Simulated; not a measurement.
## KSrH3 (model cell, started as cubic perovskite with Sr in the octahedra), mode at Γ of 115.4i cm⁻¹, pattern of space group no. 46: energy from the parent against largest atomic shift, fitted and tested on a withheld row

System: KSrH3 (model cell, started as cubic perovskite with Sr in the octahedra), mode at Γ of 115.4i cm⁻¹, pattern of space group no. 46, 2 K, 2 Sr and 6 H in the cell. Cell as run: a = 6.593, b = 6.593, c = 6.593 Å, angles 119.9, 89.9, 120.3°, 10 atoms. From the study “KSrH3 in Imma, a phase reached by a soft mode: following an unstable mode”.

Method: DFT PBEsol, scalar-relativistic, plane waves, PAW; PAW set soft_1. Settings shared by all rows: cutoff 420 eV. How so shallow a well moves with the k mesh was not tested. Each path keeps the symmetry of its pattern, so a lower phase may lie along a pattern not tried. The starting cell was built on a prototype and not taken from a measurement, so the phase need not exist.

The table, with one value held back:

```csv
largest atomic shift (Å),energy from the parent (meV/atom)
0,0.000
0.04,-0.013
0.08,?
0.14,-0.146
0.22,-0.297
0.32,-0.383
0.45,0.125
0.6,2.623
```

Fit the rows given and predict the energy from the parent at largest atomic shift = 0.08 Å.

**Law.** Measured from the parent, where it is zero, the energy is expanded in even powers of the amplitude, as for a mode whose two signs are alike. In symbols, E = c2 u² + c4 u⁴ + c6 u⁶, with energy from the parent in meV/atom.

**Fit.** Least squares on 6 rows gives c2 = -8.30277, c4 = 45.0162 and c6 = -4.76062.

```csv
largest atomic shift (Å),computed,fit,computed − fit
0.04,-0.013,-0.0132,0.0002
0.14,-0.146,-0.1455,-0.0005
0.22,-0.297,-0.2969,-0.0001
0.32,-0.383,-0.3833,0.0003
0.45,0.125,0.1251,-0.0001
0.6,2.623,2.6230,0.0000
```

The quadratic term is negative, so the parent is unstable along this mode; the fit's minimum lies at u = 0.306 Å, 0.387 meV/atom down.

**Prediction.** At largest atomic shift = 0.08 Å the law predicts -0.0513 meV/atom. The computed value is -0.052 meV/atom, within one unit of its last digit of the prediction. The row lies between fitted rows, so this is an interpolation. The miss is of the size of the rounding of the printed values.

Measured cost of this study's runs, whether or not they are used above (PBEsol, KSrH3, cutoff 420 eV), all on 4 threads of Arm Neoverse V1, shared host:

| run | atoms | k-mesh | q-mesh | runs | wall time |
| --- | --- | --- | --- | --- | --- |
| SCF | 5 | 4×4×4 | – | 2 | 0.7 to 2.2 s each |
| cell relaxation | 5 | 4×4×4 | – | 3 | 1.1 to 2.7 s each |
| DFPT phonons | 5 | 4×4×4 | – | 1 | 12 s |
| DFPT phonons | 5 | 4×4×4 | 2×2×2 | 1 | 28 s |
| SCF | 10 | 4×4×4 | – | 34 | 1.1 to 4.4 s each |
| cell relaxation | 10 | 4×4×4 | – | 5 | 8.1 to 17 s each |
| cell relaxation | 10 | 6×6×6 | – | 3 | 7.7 to 21 s each |
| DFPT phonons | 10 | 6×6×6 | – | 3 | 3.9 to 6.6 min each |
| cell relaxation | 10 | 4×4×6 | – | 1 | 9.4 s |
| DFPT phonons | 10 | 4×4×6 | – | 1 | 2.1 min |
| SCF | 10 | 6×6×6 | – | 9 | 4.5 to 12 s each |

[Logs are printed without paths, hosts, clocks, repeated set-up lines and the standing remarks that a program may print on its own settings, such as how far it seeks lower states.]

[Hosts, paths, dates, database ids (printed as entryN), source tags and the programs' standing remarks are cut or masked in the printed files.]
